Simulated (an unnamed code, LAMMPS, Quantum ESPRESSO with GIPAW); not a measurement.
# Si5Al6H4O21: predicting 27Al and 29Si parameters site by site

The model is a hydrous aluminosilicate glass of 36 atoms, Si5Al6H4O21, relaxed by DFT.

```csv
atom,surroundings,further,mean bond (Å),bridge angle (°)
Si1,Q4,"next 4 Al, 1 Si (an anion bridges three)",1.635,143
Si2,Q4,"next 3 Al, 1 Si",1.638,131
Si3,Q4,"next 3 Al, 1 Si",1.647,128
Si4,Q4,"next 3 Al, 1 Si",1.637,144
Si5,Q4,"next 3 Al, 2 Si (an anion bridges three)",1.638,148
Al6,Al[4],"next 2 Al, 3 Si (an anion bridges three) (a shared edge)",1.765,138
Al7,Al[5],"next 2 Al, 4 Si (an anion bridges three) (a shared edge)",1.867,132
Al8,Al[5],"next 3 Al, 3 Si (an anion bridges three) (a shared edge)",1.863,135
Al9,Al[4],"next 3 Al, 2 Si (an anion bridges three)",1.779,135
Al10,Al[4],"next 3 Al, 2 Si (an anion bridges three)",1.774,125
Al11,Al[4],"next 3 Al, 2 Si (an anion bridges three) (a shared edge)",1.778,138
```

Estimate the calculated NMR parameters of the sites listed (PBE; shieldings by GIPAW, field gradients by a separate PAW run).

Reference lines, from the same functional and files: 27Al: δ = (560.1 − σ) / 0.902, zero at aqueous Al3+, fitted to 7 measured sites in Al2O3, Al2PO4(OH)3, Al2SiO5, AlOOH, AlPO4 and Na2Al2B2O7, with a scatter of 4.0 ppm (standard error over the points kept); 29Si: δ = (307.6 − σ) / 1.246, zero at TMS, fitted to 11 measured sites in Al2Si2O5(OH)4, Al2SiO5, BaSiO3, Li2Si2O5, LiAlSi2O6, Mg3Si4O10(OH)2, Na2Si2O5, SiO2 and SrLi2SiO4 and others, with a scatter of 1.4 ppm (standard error over the points kept). Those crystals were relaxed in atoms and cell by the unnamed code on the PAW set used for this model (soft_1). The σ that goes into the lines is σ_iso plus the shape term of a spherical sample, 7.5 ppm here. No line is used for 1H: its fit to 5 measured sites scatters by 1.0 ppm, over our bar. The silicon line rests on four-coordinate oxides alone. Of the shifts, some of 27Al (fitted from 12.6 to 70.3 ppm) lie beyond the fitted range, where the error can exceed the scatter.

σ_iso holds no macroscopic shape term. C_Q is for 27Al.

```
atom  σ_iso (ppm)  span (ppm)  δ_iso (ppm)  C_Q (MHz)   η_Q
 Si1        422.6        95.8        -98.4          -     -
 Si2        407.8       101.3        -86.5          -     -
 Si3        403.6       119.0        -83.1          -     -
 Si4        418.7        75.8        -95.2          -     -
 Si5        425.1        99.8       -100.4          -     -
 Al6        487.7       111.8         71.8      15.14  0.67
 Al7        519.1        88.0         37.0      10.52  0.91
 Al8        521.1        74.7         34.8      -3.67  0.66
 Al9        494.8       114.0         63.9     -17.46  0.76
Al10        482.9        83.9         77.2      13.99  0.14
Al11        490.2        23.6         69.1      -7.65  0.28
```

Higher coordination shields Al: the mean shift drops by 35 ppm for each further neighbour. Over the 5 sites of class Q4, δ_iso falls with the mean bridging angle, by 0.85 ppm for each degree (correlation -0.99; few points, so a rough guide). The shares of structural units belong to this one small cell, cooled at 50 K/ps, and are not those of a real glass; strain and the lack of motion tend to raise C_Q of tetrahedral and modifier sites. The protons were placed by hand on the quenched network, so some sit on bridging oxygens, where a real glass might have hydrolysed the bridge. In tests on four oxide crystals this set-up gave field gradients 4 to 9 % above those of a second PAW code at oxygen, and 6 % below at Al in corundum. The k mesh (2×2×2, shifted) is coarse and was not converged for this cell.

Measured cost of this study's runs, whether or not they are used above (PBE, Al6Si5H4O21, 36 atoms, k-mesh 2×2×2), on shared hosts:

| program | run | cutoff | hardware | wall time |
| --- | --- | --- | --- | --- |
| unnamed code | SCF and fields at the nuclei | 420 eV | 8 threads of Arm Neoverse V1 | 7.3 s |

Each time is that of one step. Some steps read the files of earlier runs, which need not all be listed here.

[Logs are printed without paths, hosts, clocks, repeated set-up lines and the standing remarks that a program may print on its own settings, such as how far it seeks lower states.]

[Hosts, paths, dates, database ids (printed as entryN), source tags and the programs' standing remarks are cut or masked in the printed files.]

[Where a shifted k mesh is named, it is that of the shielding runs; field gradients and relaxations by the unnamed code can have run on the unshifted mesh.]

[This study's Quantum ESPRESSO runs used a patched development version (8.0dev).]
